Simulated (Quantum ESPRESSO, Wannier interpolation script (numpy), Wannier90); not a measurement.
# Hall response across a series of ordered alloys, starting from Fe, part 2 of 2

Aim: follow the Hall response as one element replaces the other on one lattice, starting from Fe.

Quantum ESPRESSO and Wannier90; PBE, plane waves, spinors with spin–orbit coupling; Wannier interpolation.

So far. Step 6 (Berry-phase sums): On the meshes from coarse to fine the spin Hall component z:xy at 300 K reads 113, 100 and 105 (hbar/e) S/cm. The last step changes it by about 5 %.

### Step 7. The state with spin–orbit coupling, Quantum ESPRESSO

Level of this step: PBE plane-wave DFT on spinors with spin-orbit coupling, PseudoDojo norm-conserving fully relativistic potentials (Quantum ESPRESSO).

The next member (share of Co 1/4) is run with the same steps, on meshes that follow the cell.

Starting order: parallel moments, majority spin along (0.00, 0.00, 1.00).

Contents of scf.in:

```
&control
  calculation = 'scf', prefix = 'w', outdir = './tmp', pseudo_dir = './pseudo'
/
&system
  ibrav = 0, nat = 4, ntyp = 2
  ecutwfc = 82
  occupations = 'smearing', smearing = 'fd', degauss = 0.003675
  nbnd = 107
  noncolin = .true., lspinorb = .true.
  starting_magnetization(1) = 0.159, angle1(1) = 0.0000, angle2(1) = 0.0000
  starting_magnetization(2) = 0.244, angle1(2) = 0.0000, angle2(2) = 0.0000
/
&electrons
  conv_thr = 1e-09, mixing_beta = 0.4, mixing_mode = 'plain', electron_maxstep = 100
/
CELL_PARAMETERS angstrom
 0.00000000 2.85290562 2.85290562
 2.85290562 0.00000000 2.85290562
 2.85290562 2.85290562 0.00000000
ATOMIC_SPECIES
 Co 1.0 Co.upf
 Fe 1.0 Fe.upf
ATOMIC_POSITIONS crystal
 Co 0.00000000 0.00000000 0.00000000
 Fe 0.25000000 0.25000000 0.25000000
 Fe 0.50000000 0.50000000 0.50000000
 Fe 0.75000000 0.75000000 0.75000000
K_POINTS automatic
 6 6 6 0 0 0
```

Started as:

```bash
$ OMP_NUM_THREADS=1 mpirun -n 4 pw.x -nk 4 -in scf.in > scf.out
```

What it wrote:

```text
[excerpt: banner, timings and solver notes left out]
[banner, memory and clock lines left out]
     bravais-lattice index     =            0
     lattice parameter (alat)  =       7.6243  a.u.
     unit-cell volume          =     313.3927 (a.u.)^3
     number of atoms/cell      =            4
     number of atomic types    =            2
     number of electrons       =        65.00
[...]
xc contribution           =    -162.82362362 Ry
     ewald contribution        =    -713.25783139 Ry
     total magnetization       =     0.00    -0.00     9.42 Bohr mag/cell
     absolute magnetization    =    10.11 Bohr mag/cell
     convergence has been achieved in  15 iterations
     XML data file, charge density, pseudopotentials, collected wavefunctions
                                        0.00s GPU  (     380 calls)
                                        0.00s GPU  (     380 calls)
[key lines of the parts left out:]
!    total energy              =   -1057.98487369 Ry
the Fermi energy is    18.1846 ev
```

Wall time 4 min (4 MPI ranks of Arm Neoverse V1, shared host).

This step gave:

```yaml
fermi_energy: 18.18 eV
magnetization: 0, 0, 9.42 μB
absolute_magnetization: 10.11 μB
```

The run ends ferromagnetic, in the typed pattern.

### Step 8. Subspace and localisation

Wannier90 is run for this member, with up to 200 localisation steps.

Contents of w.win:

```
num_wann = 72
num_bands = 146
exclude_bands = 1-32
dis_win_max = 66.73
dis_froz_max = 21.18
dis_num_iter = 200
dis_conv_tol = 1e-7
dis_mix_ratio = 0.8
num_iter = 200
conv_tol = 1e-6
conv_window = 4
num_print_cycles = 50
guiding_centres = true
spinors = true
spn_formatted = true
write_u_matrices = true
begin projections
f=0.000000,0.000000,0.000000:s;p;d
f=0.250000,0.250000,0.250000:s;p;d
f=0.500000,0.500000,0.500000:s;p;d
f=0.750000,0.750000,0.750000:s;p;d
end projections
begin unit_cell_cart
ang
 0.00000000 2.85290562 2.85290562
 2.85290562 0.00000000 2.85290562
 2.85290562 2.85290562 0.00000000
end unit_cell_cart
begin atoms_frac
Co 0.00000000 0.00000000 0.00000000
Fe 0.25000000 0.25000000 0.25000000
Fe 0.50000000 0.50000000 0.50000000
Fe 0.75000000 0.75000000 0.75000000
end atoms_frac
mp_grid = 4 4 4
begin kpoints
 0.0000000000 0.0000000000 0.0000000000
 0.0000000000 0.0000000000 0.2500000000
 0.0000000000 0.0000000000 0.5000000000
 ... (the rest of the uniform mesh)
end kpoints
```

Started as:

```bash
$ OMP_NUM_THREADS=1 mpirun -n 4 wannier90.x w > wannier90.out
```

What it wrote:

```text
[excerpt: banners, tables of k-points and intermediate centres left out]
                                    SYSTEM
                                    ------
                              Lattice Vectors (Ang)
                    a_1     0.000000   2.852906   2.852906
                    a_2     2.852906   0.000000   2.852906
                    a_3     2.852906   2.852906   0.000000
                   Unit Cell Volume:      46.44000  (Ang^3)
                        Reciprocal-Space Vectors (Ang^-1)
                    b_1    -1.101191   1.101191   1.101191
[...]
 All done: wannier90 exiting
```

Wannier90's subspace iteration was stopped at its cap, which is common practice; the check of the interpolation is the first test of the model.

Numbers from this step:

```yaml
gauge_invariant_spread: 40.49 Å²
diagonal_spread: 0.002999 Å²
off_diagonal_spread: 9.755 Å²
total_spread: 50.25 Å²
```

Interpolated by postw90 (geninterp) along a path through the zone, the model misses the run's bands near the Fermi energy by 9 meV r.m.s. (55 meV at most).

### Step 9. Sums over the zone

The same sums are made on Wannier90's model.

Contents of berry.in:

```
seed = w
model = wannier90
reduce_mesh = true
fermi_energy = 18.18464
temperature = 300
threads = 4
electrons = 33
moments = -0.000 -0.000 1.819  0.000 0.000 2.714  -0.000 -0.000 2.466  0.000 0.000 2.714
meshes = 16 16 16  32 32 32  48 48 48
outer_window = 9.37 66.73
frozen_window = 9.37 21.18
broadening = 0.2
plane = -0.5 -0.0 -0.5  1 0 0  0 0 1
plane_points = 61
node_window = 0.2
node_mesh = 10
```

Started as:

```bash
$ python berry.py berry.in
```

What it wrote:

```text
Wannier interpolation of Berry-phase quantities

 bands 146, functions 72, k-points 64 (4 4 4), neighbours 8
 states in the outer window: 128 to 145; frozen: 42 to 48
 subspace: Omega_I = 40.4908 A^2 [...]; least singular value of the projections 2.43e-01; [...]; share on the trial orbitals 0.9821
 total spread 50.2489 A^2
   n      centre (A)                     spread (A^2)
   1   -0.0281    0.0136    0.5703     0.7910
   2    0.0312    0.5852    0.0485     0.8032
   3   -0.0100    0.0146   -0.5730     0.7914
   4    0.0099    0.0335   -0.6027     0.8149
   5    0.5798    0.0209    0.0102     0.7981
   6   -0.6005    0.0174    0.0029     0.8085
[...]
sums are averaged over 16 operations of the point group (8 with time reversal)
 Fermi level of the model for 33 electrons at 300 K: 18.1813 eV (-3 meV from the typed one)
 model ready after 26 s

 anomalous Hall conductivity at the Fermi level (S/cm)
   mesh            T = 0: yz          zx          xy    |  T: yz          zx          xy       seconds   points summed
   16   16   16          0.0         0.0      -194.5  |         0.0         0.0      -163.2      19.2      4096
   32   32   32          0.0         0.0      -344.9  |         0.0         0.0        -3.3      17.4      3776
   48   48   48          0.0         0.0      -236.2  |         0.0         0.0      -391.3      44.4     10432
 mesh 16 16 16: spin Hall z:xy x:yz y:zx     -48.3     233.7     298.5; orbital    1199.8    1197.4    1220.3; Nernst   0.000   0.000  -1.035
 mesh 32 32 32: spin Hall z:xy x:yz y:zx     -41.0     195.7     213.4; orbital    1217.1    1222.2    1216.0; Nernst   0.000   0.000  -1.589
 mesh 48 48 48: spin Hall z:xy x:yz y:zx     -36.4     204.2     255.4; orbital    1219.5    1218.9    1211.9; Nernst   0.000   0.000   2.091
 largest part removed by the averaging on the shifted mesh 16 16 16 (noise of model and mesh): ahc 204, shc 177, ohc 81

 at the Fermi level, T = 300 K: states below 33.000, density of states 1.701 /eV a cell
 anomalous Nernst conductivity yz zx xy (A/(m K)):     0.000     0.000     2.091
 plasma energies xx yy zz (eV):    5.549    5.549    5.547
 spin moment of the model (muB):    0.000    0.000    9.453
 orbital moment about the atoms (muB):   0.0000   0.0000   0.2786
 spin Hall conductivity ((hbar/e) S/cm); rows current, columns field
   x         0.0        0.0        0.0
             0.0        0.0      204.2
             0.0     -255.4        0.0
   y         0.0        0.0     -204.2
             0.0        0.0        0.0
           255.4        0.0        0.0
   z         0.0      -36.4        0.0
            36.4        0.0        0.0
             0.0        0.0        0.0
 orbital (atom-centred) Hall conductivity ((hbar/e) S/cm); rows current, columns field
   x         0.0        0.0        0.0
             0.0        0.0     1218.9
             0.0    -1211.9        0.0
   y         0.0        0.0    -1218.9
             0.0        0.0        0.0
          1211.9        0.0        0.0
   z         0.0     1219.5        0.0
         -1219.5        0.0        0.0
             0.0        0.0        0.0
[...]
curvature map on 61 x 61 points: largest |Omega| x y z (A^2)      512.6      181.4      536.5

 touching points of neighbouring bands within 0.2 eV: 29 found (33 s; the search isn't exhaustive)
    k (fractional)              lower band  E-EF (eV)  Chern number
   0.4809  -0.0252  -0.4937       31      -0.174 line or unresolved
   0.0360   0.4935  -0.4717       31      -0.178 line or unresolved
  -0.4659   0.4990   0.0338       31      -0.166 line or unresolved
   0.0057   0.4965  -0.4972       33       0.103 line or unresolved
   0.4892   0.0065   0.4960       33       0.105 line or unresolved
   0.4422  -0.0127   0.4521       32       0.112 line or unresolved
   0.0058   0.4287   0.4165       32       0.012 line or unresolved
  -0.2854  -0.4904   0.2230       34      -0.017 line or unresolved
   0.2437  -0.2563  -0.4999       34       0.047       -1
  -0.2565   0.2436  -0.5000       34       0.047       -1
   0.0068  -0.4910  -0.4835       30      -0.187 line or unresolved
   0.0935  -0.4786  -0.4273       35      -0.001 line or unresolved
   0.2042  -0.4849  -0.3098       34      -0.063 line or unresolved
  -0.4072   0.0102  -0.4127       32      -0.005 line or unresolved
   0.2565  -0.2436   0.4999       34       0.047       +1
  -0.0894  -0.4707   0.3859       34      -0.162 line or unresolved
  -0.4680  -0.4705  -0.0052       33       0.137 line or unresolved
   0.2636  -0.4971  -0.2335       34       0.030 line or unresolved
   0.1070  -0.4269  -0.4672       33      -0.155       +1
  -0.4021  -0.4658   0.1280       33      -0.187 line or unresolved
  -0.4826  -0.1661   0.3188       34      -0.069 line or unresolved
  -0.0559  -0.4791   0.4272       35       0.010 line or unresolved
  -0.4866   0.3137  -0.1697       34      -0.058 line or unresolved
  -0.4333  -0.4372   0.1503       33      -0.185 line or unresolved
  -0.4504   0.0868  -0.4470       34      -0.044 line or unresolved
   0.4139  -0.1592   0.4276       34      -0.178 line or unresolved
  -0.1573   0.4190   0.4241       34      -0.176 line or unresolved
  -0.4476   0.4581   0.0361       34      -0.005 line or unresolved
   0.4476   0.0386  -0.4380       34      -0.066 line or unresolved

 done after 170 s
```

It took 2.8 min on 4 threads; peak memory 1.2 GiB; 7.6 min of CPU time.

The model follows the run's bands within 1.5 eV of the Fermi energy to 9 meV r.m.s. and 55 meV at worst, inside the 50 and 400 meV that were set as limits.

On the meshes from coarse to fine the Hall conductivity along the spin axis at 300 K reads -163, -3 and -391 S/cm. The last step changes it by about 99 %, so the sum is not converged.

On the meshes from coarse to fine the spin Hall component z:xy at 300 K reads -48, -41 and -36 (hbar/e) S/cm. The last step changes it by about 13 %, so the sum is not converged.

### Step 10. The other members

The remaining members follow the same steps, on meshes that follow the cell. Their meshes and the values on the three meshes of the zone sum are listed; a run whose values don't stand shows the reason.

| run | SCF mesh | Wannier mesh | finest sum | net moment (μB) | Hall value where the run is magnetic, else spin Hall, on the three meshes |
| --- | --- | --- | --- | --- | --- |
| share of Co 1/2, CsCl order | 7×7×7 | 5×5×5 | 90×90×90 | 4.54 | -251, -234, -238 |
| share of Co 3/4 | 7×7×7 | 4×4×4 | 48×48×48 | 8.02 | the model could not be checked on a path |

### Step 11. Side by side

| run | Hall conductivity along the spin axis (S/cm) | spin Hall conductivity ((hbar/e) S/cm) | miss along the path near the Fermi energy, r.m.s. (eV) |
| --- | --- | --- | --- |
| share of Co 0 | -758 | 105 | 0.0076 |
| share of Co 1/4 | -391 | -36 | 0.009 |
| share of Co 1/2, CsCl order | -238 | 4 | 0.023 |

The runs together. Table of anomalous Hall conductivity by shift of the Fermi energy, zero at the neutral filling:

| shift of the Fermi energy (eV) | share of Co 0 (S/cm) | share of Co 1/4 (S/cm) | share of Co 1/2, CsCl order (S/cm) |
| --- | --- | --- | --- |
| -1.50 | 375 | -865 | 940 |
| -1.40 | 590 | -1996 | -32.9 |
| -1.35 | 418 | -1330 | -185 |
| -1.25 | -477 | 181 | -366 |
| -1.20 | -856 | 212 | -479 |
| -1.10 | -1042 | 318 | -446 |
| -1.00 | -1595 | 451 | -260 |
| -0.95 | -1277 | 367 | -293 |
| -0.85 | 232 | 106 | -156 |
| -0.75 | 434 | -475 | -78.1 |
| -0.70 | 366 | -939 | -140 |
| -0.60 | 352 | -679 | -120 |
| -0.55 | 225 | -479 | -122 |
| -0.45 | -153 | -516 | -126 |
| -0.35 | -336 | -545 | -96.9 |
| -0.30 | -410 | -256 | -117 |
| -0.20 | -625 | -470 | -201 |
| -0.10 | -794 | -207 | -198 |
| -0.05 | -780 | -224 | -197 |
| 0.00 | -758 | -391 | -238 |
| 0.05 | -700 | -465 | -276 |
| 0.10 | -667 | -440 | -264 |
| 0.20 | -708 | -554 | -136 |
| 0.30 | -452 | -857 | -240 |
| 0.35 | -412 | -368 | -422 |
| 0.45 | -397 | -306 | -824 |
| 0.55 | -390 | 7.4 | -545 |
| 0.60 | -386 | 112 | -417 |
| 0.70 | -373 | 315 | -339 |
| 0.75 | -367 | 302 | -216 |
| 0.85 | -365 | 434 | 337 |
| 0.95 | -346 | 150 | 87.5 |
| 1.00 | -346 | 70.4 | -1978 |
| 1.10 | -352 | -314 | -2844 |
| 1.20 | -371 | -1053 | -237 |
| 1.25 | -381 | -1005 | -49 |
| 1.35 | -388 | -1008 | 72.5 |
| 1.40 | -391 | -809 | 53.9 |
| 1.50 | -419 | -303 | 79.5 |

### Step 12. Outcome

```json
{
 "Hall conductivity along the spin axis, share of Co 0": "-758 S/cm",
 "Hall conductivity along the spin axis, share of Co 1/4": "-391 S/cm, in doubt",
 "Hall conductivity along the spin axis, share of Co 1/2, CsCl order": "-238 S/cm"
}
```

In words: Along the series the Hall conductivity along the spin axis reads -758, -391? and -238 S/cm (? marks a value in doubt); its largest size is found for share of Co 0. The cells are built from the volumes of the elements and weren't relaxed. In doubt for share of Co 0: the spin Hall value (on the coarsest mesh the averaging over the point group removed a part that isn't small against it). In doubt for share of Co 1/4: the Hall value (not converged in the mesh; on the coarsest mesh the averaging over the point group removed a part that isn't small against it) and the spin Hall value (not converged in the mesh; on the coarsest mesh the averaging over the point group removed a part that isn't small against it). In doubt for share of Co 1/2, CsCl order: the spin Hall value (its sign changes between the meshes; on the coarsest mesh the averaging over the point group removed a part that isn't small against it). The net moments of the self-consistent runs, an atom, are 2.24 μB (share of Co 0), 2.35 μB (share of Co 1/4), 2.27 μB (share of Co 1/2, CsCl order) and 2.00 μB (share of Co 3/4). The key l_leaves_out is set in some of the runs alone, so the orbital Hall values in their logs rest on different operators. Only the intrinsic part is computed; wherever there are carriers, scattering adds side-jump and skew parts of either sign. The typed magnetic state was kept; it was not shown to be the lowest, and a real sample may order otherwise. The atoms were not relaxed.

[Logs and program files are shortened in this print: banners, set-up blocks, solver, clock and traceback lines can be left out without a mark of their own.]

[Logs are printed without paths, hosts, clocks, repeated set-up lines and the standing remarks that a program may print on its own settings, such as how far it seeks lower states.]

[Hosts, paths, dates, database ids (printed as entryN), source tags and the programs' standing remarks are cut or masked in the printed files.]

[Where a cell is said to come from a database of computed structures, the database is the Materials Project.]

[Lattice constants of own cells that a recipe calls measured were typed without a cited source.]

[This study's Quantum ESPRESSO runs used version 7.5.]
